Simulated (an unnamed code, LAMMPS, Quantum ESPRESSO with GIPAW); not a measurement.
# 29Si and 27Al NMR of a model of hydrous aluminosilicate glass

Which local units give which NMR lines? A small periodic model is made and every site computed. The system is a hydrous aluminosilicate glass of 36 atoms, Si5Al6H4O21.

Most raw output is cut from this account.

**1. Melt and quench**

A disordered network takes many picoseconds of dynamics to form, which is cheap only with a classical potential.

5 SiO2, 3 Al2O3, 1 Li2O and 1 Na2O are placed at random in a cube, melted at 3000 K and cooled at 50 K/ps under a pair potential with partial charges, then annealed from 600 K and put through a short minimisation. The parameters are a working set for making starting structures, not a validated force field for this composition.

The input, glass.data:

```
glass

36 atoms
5 atom types

0 7.7473 xlo xhi
0 7.7473 ylo yhi
0 7.7473 zlo zhi

Masses

1 28.085 # Si
2 26.982 # Al
3 6.940 # Li
4 22.990 # Na
5 15.999 # O

Atoms # charge

1 1 2.4000 6.7872 7.2914 2.0652
2 1 2.4000 5.1306 5.6056 3.6223
3 1 2.4000 0.5175 1.7423 7.2196
4 1 2.4000 5.9935 1.7073 6.7117
5 1 2.4000 1.2091 5.9926 3.4553
6 2 1.8000 0.0992 4.9812 0.7939
7 2 1.8000 2.2751 2.0486 0.0887
8 2 1.8000 4.5323 2.8629 1.7035
9 2 1.8000 0.1217 7.0533 7.3856
10 2 1.8000 5.6298 5.5371 7.1345
11 2 1.8000 0.2803 3.8919 4.4414
12 3 0.6000 6.0894 3.9691 3.0124
13 3 0.6000 6.0431 6.6446 5.4630
14 4 0.6000 3.3760 4.4402 1.4373
15 4 0.6000 1.6181 1.2638 2.3418
16 5 -1.2000 5.1449 4.6932 5.6174
17 5 -1.2000 5.3232 1.4037 2.8917
18 5 -1.2000 0.8447 7.7096 4.4616
19 5 -1.2000 2.9502 2.3789 3.3155
20 5 -1.2000 5.5678 3.4378 6.9253
21 5 -1.2000 2.6094 2.6427 5.3708
22 5 -1.2000 2.8683 7.2537 0.4771
23 5 -1.2000 3.2040 6.3574 6.1974
24 5 -1.2000 4.7682 0.2404 7.7254
[... 9 lines left out ...]
34 5 -1.2000 4.1894 0.3141 5.9487
35 5 -1.2000 3.6926 4.2813 3.9157
36 5 -1.2000 7.2396 4.8318 6.6359
```

The input, in.glass:

```
units metal
atom_style charge
boundary p p p
read_data glass.data
pair_style hybrid/overlay coul/dsf 0.25 8.0 pedone 5.5
pair_coeff * * coul/dsf
pair_coeff 1 1 pedone 0 1 1 20 # Si-Si
pair_coeff 1 2 pedone 0 1 1 20 # Si-Al
pair_coeff 1 3 pedone 0 1 1 20 # Si-Li
pair_coeff 1 4 pedone 0 1 1 20 # Si-Na
pair_coeff 1 5 pedone 0.340554 2.0067 2.1 1 # Si-O
pair_coeff 2 2 pedone 0 1 1 20 # Al-Al
pair_coeff 2 3 pedone 0 1 1 20 # Al-Li
pair_coeff 2 4 pedone 0 1 1 20 # Al-Na
pair_coeff 2 5 pedone 0.361581 1.900442 2.164818 0.9 # Al-O
pair_coeff 3 3 pedone 0 1 1 20 # Li-Li
pair_coeff 3 4 pedone 0 1 1 20 # Li-Na
pair_coeff 3 5 pedone 0.001114 3.429506 2.68136 1 # Li-O
pair_coeff 4 4 pedone 0 1 1 20 # Na-Na
pair_coeff 4 5 pedone 0.023363 1.763867 3.006315 5 # Na-O
pair_coeff 5 5 pedone 0.042395 1.379316 3.618701 22 # O-O
neigh_modify every 1 delay 0 check yes one 4000
minimize 1e-6 1e-6 300 3000
reset_timestep 0
timestep 0.001
velocity all create 3000 325 mom yes rot yes
thermo_style custom step temp pe press vol density
thermo 5000
fix 1 all nvt temp 3000 3000 0.1
run 20000
unfix 1
timestep 0.002
thermo 2250
dump 1 all custom 5400 quench.dump id type xs ys zs
dump_modify 1 sort id
fix 2 all nvt temp 3000 300 0.1
run 27000
unfix 2
undump 1
thermo 2500
fix 3 all npt temp 600 300 0.1 iso 1.0 1.0 1.0
run 15000
unfix 3
fix 4 all box/relax iso 0.0
minimize 1e-10 1e-8 2000 20000
write_dump all custom final.dump id type xs ys zs modify sort id
```

Run with:

```bash
$ lmp -in in.glass -log none -nocite
```

After the quench: 2 Li and 2 Na replaced by H on a nearby oxygen, under-bonded ones first and one H each.

**2. DFT relaxation**

NMR parameters follow bond lengths and angles closely, so the start is relaxed by DFT first. Cell and atoms are free. D3 dispersion is added for the weak contacts.

This step: DFT, PBE-D3(BJ), plane-wave PAW, default files, scalar-relativistic, relaxation (unnamed code).

The input, input.yaml:

```yaml
crystal:
  lattice:
    - [7.6360688657, 0.0, 0.0]
    - [0.0, 7.6360688657, 0.0]
    - [0.0, 0.0, 7.6360688657]
  atoms:
    - { symbol: Si, position: [0.678232, 0.104454, 0.510274] }
    - { symbol: Si, position: [0.192211, 0.929362, 0.718662] }
    - { symbol: Si, position: [0.436164, 0.446045, 0.049196] }
    - { symbol: Si, position: [0.103925, 0.815315, 0.341583] }
    - { symbol: Si, position: [0.387052, 0.40304, 0.444627] }
    - { symbol: Al, position: [0.550608, 0.757471, 0.612871] }
    - { symbol: Al, position: [0.493592, 0.809404, 0.231322] }
    - { symbol: Al, position: [0.149286, 0.333604, 0.765951] }
[... 24 atom lines left out ...]
    - { symbol: O, position: [0.272286, 0.806492, 0.215644] }
    - { symbol: O, position: [0.142215, 0.934169, 0.512454] }
    - { symbol: O, position: [0.038996, 0.637553, 0.446911] }
    - { symbol: O, position: [0.446712, 0.603321, 0.476493] }
  symmetry: { detect: false }
kpoints:
  mp_grid: { grid: [2, 2, 2] }
scf:
  occupations: { method: fermi_dirac, width: 0.05 }
hamiltonian:
  xc: pbe
  dispersion: d3bj
output:
  forces: true
  stress: true
relax:
  f_tol: 0.04
  max_steps: 160
  escape_saddle: false
  cell: { stress_tol: 0.4, fix: [] }
```

Run with:

```bash
$ dft run input.yaml --threads 8 --pin off --max-ram 14336MiB --backend cpu --events-out ev --progress --plain --runs-dir out
```

Wall time 4 min (8 threads of Arm Neoverse N1, shared host); peak memory 2.1 GiB.

Relaxation path (22 of 37):

```csv
step,energy less that of the first step (eV),largest force component (eV/Å),pressure (GPa),volume (Å³)
1,0.0000,5.5020,9.19,445.26
3,-4.9975,1.3394,0.19,456.02
4,-5.4408,0.5753,0.17,452.90
6,-5.7174,0.4203,-0.33,448.39
8,-5.7983,0.1469,-0.05,448.85
10,-5.8179,0.1531,-0.02,448.32
11,-5.8075,0.7533,0.13,448.28
13,-5.8333,0.0756,0.05,447.71
15,-5.8428,0.6302,-0.49,446.57
16,-5.8644,0.1389,0.00,445.79
18,-5.8808,0.0851,0.07,444.90
20,-5.8833,0.0704,-0.02,445.14
22,-5.8857,0.0423,-0.01,444.98
23,-5.8880,0.0415,-0.01,444.76
25,-5.8909,0.0712,0.01,444.31
27,-5.8985,0.2411,-0.09,442.74
28,-5.8989,0.0893,0.04,442.98
30,-5.9033,0.0492,-0.04,442.14
32*,-5.9687,0.0152,0.19,442.15
34,-5.9824,0.0720,-0.08,441.50
35,-5.9846,0.0840,-0.02,440.88
37*,-5.9858,0.0239,0.01,441.11
```

Relaxation steps marked * repeat the geometry before them on a plane-wave basis chosen anew for their cell, so energy and pressure can jump there. Other such steps can lie between the rows shown. Relaxation steps 11, 15, 19, 21, 33, 35 were tried and not accepted.

```csv
cell as run,before,after,change
a (Å),7.636,7.604,-0.4 %
b (Å),7.636,7.682,+0.6 %
c (Å),7.636,7.620,-0.2 %
α (°),90.00,91.81,+2.0 %
β (°),90.00,89.68,-0.4 %
γ (°),90.00,97.45,+8.3 %
volume (Å³/atom),12.37,12.25,-0.9 %
```

The atoms that moved most (Å, as changes of fractional coordinates times the final cell):

```csv
atom,dx,dy,dz,length
H13,-0.529,0.644,0.261,0.873
H14,-0.667,0.439,-0.250,0.837
H15,0.249,0.060,0.685,0.731
H12,-0.510,-0.002,-0.273,0.578
O25,0.515,0.117,-0.024,0.529
O26,0.311,0.161,-0.304,0.464
O31,-0.178,-0.153,0.360,0.430
O19,-0.307,-0.081,-0.283,0.425
```

Final coordinates:

```xyz
36
Lattice="7.5875 -0.4961 0.0176 -0.4961 7.6649 -0.1201 0.0176 -0.1201 7.6190" Properties=species:S:1:pos:R:3 pbc="T T T"
Si    4.9375    0.4344    3.8268
Si    1.2401    7.0612    5.3017
Si    3.1149    3.2442    0.1980
Si    0.3993    6.0821    2.5408
Si    2.6594    2.6468    3.0581
Al    3.7271    5.2588    4.6886
Al    3.4671    5.5718    1.8654
Al    1.1131    2.4348    5.6831
Al    6.4628   -0.1259    1.2203
Al    6.6626    4.2999    5.0491
Al    5.8746    1.6258    6.5423
H     3.5081    1.2741    6.6784
H    -0.0393    6.0973    7.0117
H     4.0198    6.8214   -0.1048
H     7.0687    1.2655    3.1861
O     7.0036    6.2142    1.4173
O     2.6025    6.2520    5.5643
O     2.3645    2.4908    1.4571
O     1.3203    2.4460    3.9266
O     6.8715    1.0647    0.0965
O     3.7864    1.4993    3.4681
O     6.2738    0.7917    2.8276
O     4.1214    6.5185    3.3343
O     0.0169    6.0848    6.0240
O     1.7584    0.8353    6.1412
O     2.1412    3.5000    6.6080
O     4.1450    1.9060    7.1200
O     4.0974    4.3669    0.7476
O     5.4312    0.4579    5.3296
O     4.2554    6.9706    0.8313
O     5.0511    4.5927    5.4967
O     7.0477    2.7026    5.7470
O     1.7458    5.7185    1.7403
O     0.7765    7.1922    3.7460
O    -0.3537    4.9164    3.3979
O     3.2751    4.1619    3.3437
```

**3. Field gradients**

Quadrupolar couplings follow from the ground-state density, with its shape near the nuclei restored by PAW, so they come from a single point.

This step: DFT, PBE, plane-wave PAW, default files, scalar-relativistic, field gradients, on the relaxed atoms.

The input, input.yaml:

```yaml
crystal:
  lattice:
    - [7.58746133, -0.49610589, 0.01755236]
    - [-0.49610589, 7.66488863, -0.12014512]
    - [0.01755236, -0.12014512, 7.61899544]
  atoms:
    - { symbol: Si, position: [0.65657746, 0.10705114, 0.50245291] }
    - { symbol: Si, position: [0.22370163, 0.94685283, 0.71026887] }
[... 28 atom lines left out ...]
    - { symbol: O, position: [0.70694985, 0.65638487, 0.73016954] }
    - { symbol: O, position: [0.95497407, 0.42630174, 0.75882035] }
    - { symbol: O, position: [0.27974398, 0.76792665, 0.23987505] }
    - { symbol: O, position: [0.16373236, 0.95686751, 0.50637777] }
    - { symbol: O, position: [-0.00528274, 0.64822542, 0.45621679] }
    - { symbol: O, position: [0.46855522, 0.5803165, 0.44694097] }
  symmetry: { detect: false }
kpoints:
  mp_grid: { grid: [2, 2, 2] }
scf:
  occupations: { method: fixed }
hamiltonian:
  xc: pbe
output:
  forces: true
  stress: true
  efg:
    quadrupole_moments_barn: { Al: 0.1466, H: 0.00285783, O: -0.02558 }
  write_density: true
  write_potential: true
  elf: true
  volumetric_format: npy
```

It took 12 s on 8 threads; peak memory 2.1 GiB; 85 s of CPU time.

The largest coupling is 17.3 MHz, on Al6 (Al[4]).

**4. The SCF step for GIPAW**

gipaw.x reads the ground state of pw.x, so the SCF is repeated there with files that carry the core reconstruction and a tight threshold.

A patched development version of Quantum ESPRESSO. The PAW files were made with ld1.x from the pslibrary 1.0.0 recipes, with GIPAW reconstruction switched on.

The input, scf.in:

```
&control
  calculation = 'scf'
  prefix = 'x'
  outdir = './tmp/'
  pseudo_dir = './'
/
&system
  ibrav = 0
  nat = 36
  ntyp = 4
  ecutwfc = 50
  ecutrho = 330
  nbnd = 84
  nosym = .true.
/
&electrons
  conv_thr = 1.0d-09
  mixing_beta = 0.7
  electron_maxstep = 100
/
ATOMIC_SPECIES
  Si 28.085 Si.pbe-n-kjpaw_psl.1.0.0-gipaw.UPF
  Al 26.982 Al.pbe-n-kjpaw_psl.1.0.0-gipaw.UPF
  H 1.008 H.pbe-kjpaw_psl.1.0.0-gipaw.UPF
  O 15.999 O.pbe-n-kjpaw_psl.1.0.0-gipaw.UPF
CELL_PARAMETERS angstrom
  7.58746133 -0.49610589 0.01755236
  -0.49610589 7.66488863 -0.12014512
  0.01755236 -0.12014512 7.61899544
ATOMIC_POSITIONS crystal
  Si 0.65657746 0.10705114 0.50245291
  Si 0.22370163 0.94685283 0.71026887
  Si 0.44002974 0.45224315 0.03210224
  Si 0.10450664 0.80568418 0.34595107
  Si 0.37413503 0.37590459 0.40644624
  Al 0.53754945 0.73068908 0.62566418
  Al 0.50628831 0.76370198 0.25570789
  Al 0.16721847 0.34024506 0.75089414
[... 24 atom lines left out ...]
  O 0.27974398 0.76792665 0.23987505
  O 0.16373236 0.95686751 0.50637777
  O -0.00528274 0.64822542 0.45621679
  O 0.46855522 0.58031650 0.44694097
K_POINTS automatic
  2 2 2 1 1 1
```

Run with:

```bash
$ mpirun -np 8 pw.x -nk 2 -in scf.in > scf.out
```

**5. GIPAW: job nmr**

Linear response to a magnetic field of long wavelength gives the induced current, and from it the shielding tensor of every atom at once.

The input, nmr.in:

```
&inputgipaw
  job = 'nmr'
  prefix = 'x'
  tmp_dir = './tmp/'
  restart_mode = 'from_scratch'
  verbosity = 'low'
  q_gipaw = 0.01
  spline_ps = .true.
  conv_threshold = 1.0d-12
  use_nmr_macroscopic_shape = .false.
  pawproj(1) = .true.
  pawproj(2) = .true.
  pawproj(3) = .true.
  pawproj(4) = .true.
/
```

Run with:

```bash
$ mpirun -np 8 gipaw.x -in nmr.in > nmr.out
```

This build of gipaw.x prints that it isn't audited and that its numbers are no references by themselves.

The f-sum rule, a check on cutoff and mesh, is missed by at most 0.018 electrons on its diagonal, or 5.1e-4 an atom.

(Continued in part 2 of 2.)

[Logs are printed without paths, hosts, clocks, repeated set-up lines and the standing remarks that a program may print on its own settings, such as how far it seeks lower states.]

[Hosts, paths, dates, database ids (printed as entryN), source tags and the programs' standing remarks are cut or masked in the printed files.]

[Where a shifted k mesh is named, it is that of the shielding runs; field gradients and relaxations by the unnamed code can have run on the unshifted mesh.]

[This study's Quantum ESPRESSO runs used a patched development version (8.0dev).]
